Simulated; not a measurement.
# Al2InSb2As (zincblende [001] superlattice): the gap up the ladder of methods, part 2 of 2

Wanted: a ladder of band gaps for Al2InSb2As (zincblende [001] superlattice), from density functionals to G0W0.

Density functionals, hybrids and G0W0, plane waves, PAW. Known limits of the many-body steps: finite bands, screening cutoff and k mesh; no spin-orbit coupling in G0W0; d shells not analysed; large ε∞ on the G0W0 mesh.

So far. Step 3 (PBEsol+SOC on the 6×6×2 mesh): Over mesh and listed points the gap is 0.432 eV, direct, at k = Γ. PBEsol+SOC against PBEsol: 0.432 − 0.568 = −0.136 eV, with the same mesh, set of files (read in its fully relativistic form for the spin-orbit run) and cutoff, and both edges at the same k points.

## (5) G0W0@PBEsol, 4×4×2 mesh, 1439 empty bands, screening to 150 eV, PAW set soft_1 files

G0W0 replaces the xc potential by a self-energy built once from the orbitals of the start. Levels are corrected in the window of bands that the input names, at points of the mesh.

This step: G0W0 on PBEsol, plane waves, PAW; PAW set soft_1.

The input, input.yaml:

```yaml
crystal:
  lattice:
    - [4.3461366241, 0.0, 0.0]
    - [0.0, 4.3295074233, 0.0]
    - [0.0, 0.0, 18.3449029213]
  atoms:
    - { symbol: In, position: [0.0, 0.0, 0.0484018923] }
    - { symbol: As, position: [0.5, 0.0, 0.1303453711] }
    - { symbol: In, position: [0.5, 0.5, 0.2128418106] }
    - { symbol: As, position: [0.0, 0.5, 0.2957213601] }
    - { symbol: Al, position: [0.0, 0.0, 0.3660373664] }
    - { symbol: Sb, position: [0.5, 0.0, 0.4495942021] }
    - { symbol: Al, position: [0.5, 0.5, 0.5336805127] }
    - { symbol: Sb, position: [0.0, 0.5, 0.6176473286] }
    - { symbol: Al, position: [0.0, 0.0, 0.7019290415] }
    - { symbol: Sb, position: [0.5, 0.0, 0.7858660113] }
    - { symbol: Al, position: [0.5, 0.5, 0.8703319099] }
    - { symbol: Sb, position: [0.0, 0.5, 0.9532408047] }
kpoints:
  mp_grid: { grid: [4, 4, 2] }
hamiltonian:
  xc: pbesol
  pseudopotentials: { kind: paw, paw: { folder: soft_1 }, xc_functional: pbe }
scf:
  occupations: { method: fixed }
gw:
  n_empty_bands: 1439
  ecut_chi: 150.0
  qp_bands: [v4, c4]
  qp_kpoints: band_edges
  screening: { model: contour_deformation }
```

Started as:

```console
$ dft run input.yaml --threads 3 --pin off --max-ram 92160MiB --backend cuda --events-out ev --progress --plain --runs-dir out --devices 1 --max-vram 13GiB
```

Numbers of over 12 decimals in the logs are rounded to 6 here.

Output:

```text
GPUs: using 1 of 1 available (devices: 1).
[...]
GPU FFT provider: cuFFT
GPU libraries: cuBLAS 13.8.2, cuFFT 12.4.0, cuSOLVER 12.3.4
Crystal: 12 atoms, lattice volume = 345.189 Å³
Basis set: ecut = 420 eV, 6761 PW (Γ)
Bands: 77, of which v1, the nominal top of the filled ones, is band 64 counted from 1 (63 counted from 0)
Symmetry: 4 space group operations
[...]
k-points: 18 of 32
[...]
13    62      5.6628   -14.4332     1.2309   -12.6882  0.7399     5.1179     5.1487  root ?
[...]
17    65      8.1367    -5.7868    -3.7276    -9.5157  0.7613     8.1381     8.1381  root
    17    66      8.1582    -5.7921    -3.7211    -9.5104  0.7621     8.1554     8.1554  root
    17    67      8.3116    -7.2533    -3.6792   -10.9625  0.7592     8.3416     8.3415  root
    17    68      8.3187    -6.1789    -3.7258    -9.8965  0.7655     8.3104     8.3104  root
[key lines of the parts left out:]
SCF converged after 10 iterations
Free energy (F): -48409.382961 eV
Fermi energy:    6.697307 eV
```

Wall time 4.7 min (1 × NVIDIA H100 80GB HBM3 (shared by 6 runs) with 3 threads of AMD EPYC 7R13 (Zen 3), shared host); peak memory 10 GiB.

This step gave:

| Item | Value |
| --- | --- |
| bands summed | 1503 |
| RPA ε∞ on this mesh (eigenvalues) | 18.37, 23.86, 28.92 |
| plane waves in the screening matrix | 1453 |
| G0W0 gap over the corrected points | 1.174 eV |
| k of the valence top | 0, 0, 0 |
| k of the conduction bottom | 0, 0, 0 |
| starting gap on the mesh | 0.5645 eV |
| Z at the valence top | 0.7526 |
| Z at the conduction bottom | 0.7633 |
| least direct G0W0 gap over the corrected points | 1.174 eV |

Over 12 of 18 irreducible mesh points the G0W0 gap is 1.174 eV, direct, at k = Γ. The PBEsol gap of this run on the mesh is 0.565 eV. The two states that bound the G0W0 gap lie that far apart at the start, so the correction of the gap is 1.174 − 0.565 = +0.609 eV. The program marks 3 of the 96 corrected levels as in doubt (Σc rises), neither edge state among them.

## (6) All levels together

Each gap is the least one over the points named; times are wall times on shared hosts, not benchmarks. A G0W0 time includes the run's own self-consistent start. Runs with listed points see these and the mesh alone, so an edge that moves elsewhere is missed. Rows marked * are further runs, not shown as steps, whose inputs differ from the G0W0 step on the same start in the columns given; solver thresholds can differ too.

```tsv
level	mesh	files, cutoff	bands summed, screening	points	gap (eV)	valence top	conduction bottom	least direct gap (eV)	time
PBEsol	6×6×2	soft_1 PAW, 420 eV	-	mesh and path	0.568	Γ	Γ	0.568	16 s
PBEsol+SOC	6×6×2	soft_1 PAW, 420 eV	-	mesh and listed points	0.432	Γ	Γ	0.432	20 s
HSE06	4×4×2	soft_1 PAW, 420 eV	-	mesh and listed points	1.311	Γ	Γ	1.311	92 s
G0W0@PBEsol*	4×4×2	soft_1 PAW, 420 eV	428, 60 eV	12 of 18 irreducible mesh points	1.173	Γ	Γ	1.173	83 s
G0W0@PBEsol	4×4×2	soft_1 PAW, 420 eV	1503, 150 eV	12 of 18 irreducible mesh points	1.174	Γ	Γ	1.174	4.7 min
```

## (7) Summary of results

```
PBEsol, over mesh and path                                             : 0.568 eV
PBEsol+SOC, over mesh and listed points                                : 0.432 eV
HSE06, over mesh and listed points                                     : 1.311 eV
G0W0@PBEsol (1503 bands, 4×4×2), over 12 of 18 irreducible mesh points : 1.174 eV
known limits                                                           : finite bands, screening cutoff and k mesh; no spin-orbit coupling in G0W0; d shells not analysed; large ε∞ on the G0W0 mesh
```

What this shows: The rows run from 0.432 eV (PBEsol+SOC) to 1.311 eV (HSE06). They differ in mesh, bands and screening cutoff of G0W0 and the points over which the gap was sought as well as in level, so only pairs that share these are like for like. PBEsol+SOC against PBEsol: 0.432 − 0.568 = −0.136 eV, with the same mesh, set of files (read in its fully relativistic form for the spin-orbit run) and cutoff, and both edges at the same k points. The spin-orbit run sees mesh and listed points alone, so its gap is an upper bound: the coupling can move an edge off these points, the more so as this crystal has no centre of inversion, and the change over the zone, its sign included where it is small, is not known. G0W0@PBEsol (1503 bands, 4×4×2) moves the gap of its own start on the mesh by 1.174 − 0.565 = +0.609 eV, between the same two levels. Both edges that PBEsol shows over mesh and path lie at k points where levels were corrected. Levels at other points were not corrected, so a lower G0W0 gap elsewhere in the zone is not ruled out. What spin-orbit coupling does to the G0W0 levels was not computed, so no sum with the G0W0 gap is formed. For G0W0@PBEsol: from 428 bands and 60 eV to 1503 bands and 150 eV the gap moves by 1.174 − 1.173 = +0.001 eV; bands and screening cutoff rise together, so their parts are not told apart. Two runs can't test a law of convergence, so the limit is not known. For G0W0@PBEsol (1503 bands, 4×4×2): the program marks 3 of the 96 corrected levels as in doubt (Σc rises), neither edge state among them. The G0W0 runs are scalar-relativistic. One-shot GW is known to converge slowly in bands for compounds with shallow d shells. The cell holds In; the filling of the d shell and its place against the gap were not analysed here. The largest eigenvalue of the RPA ε∞ is large: 29 in G0W0@PBEsol (4×4×2, 1503 bands) and 29 in G0W0@PBEsol (4×4×2, 428 bands). A coarse mesh can overstate it where a direct gap is narrow; the runs shown don't test that. No pair of G0W0 runs that differ in the mesh alone is shown (4×4×2 is a supercell whose nearest images lie 17 Å apart), so the error from the mesh is not known here. G0W0 is shown with one set of atomic data (soft_1 PAW), so the error from the files is not known here.

[Paths, hosts, dates, memory and timing lines, banners, echoed tables and standing remarks are left out of the program output.]

[Logs are printed without paths, hosts, clocks, repeated set-up lines and the standing remarks that a program may print on its own settings, such as how far it seeks lower states.]

[Runs of the session that timed out or met a known fault of the program may be left out.]

[Cells called generated may have been cut or substituted from an entry of the Crystallography Open Database or the Materials Project.]

[Hosts, paths, dates, database ids (printed as entryN), source tags and the programs' standing remarks are cut or masked in the printed files.]

[Where an RPA ε∞ is given, it is that of the G0W0 mesh and is not shown converged in it. Names of k-points follow the symmetry that the program found, which can be lower than the space group named. Band edges on a path are those of the sampled points; other points can move an edge, and change direct to indirect where valleys lie close.]

[Hybrid gaps are those of their k-mesh and are not shown converged in it.]
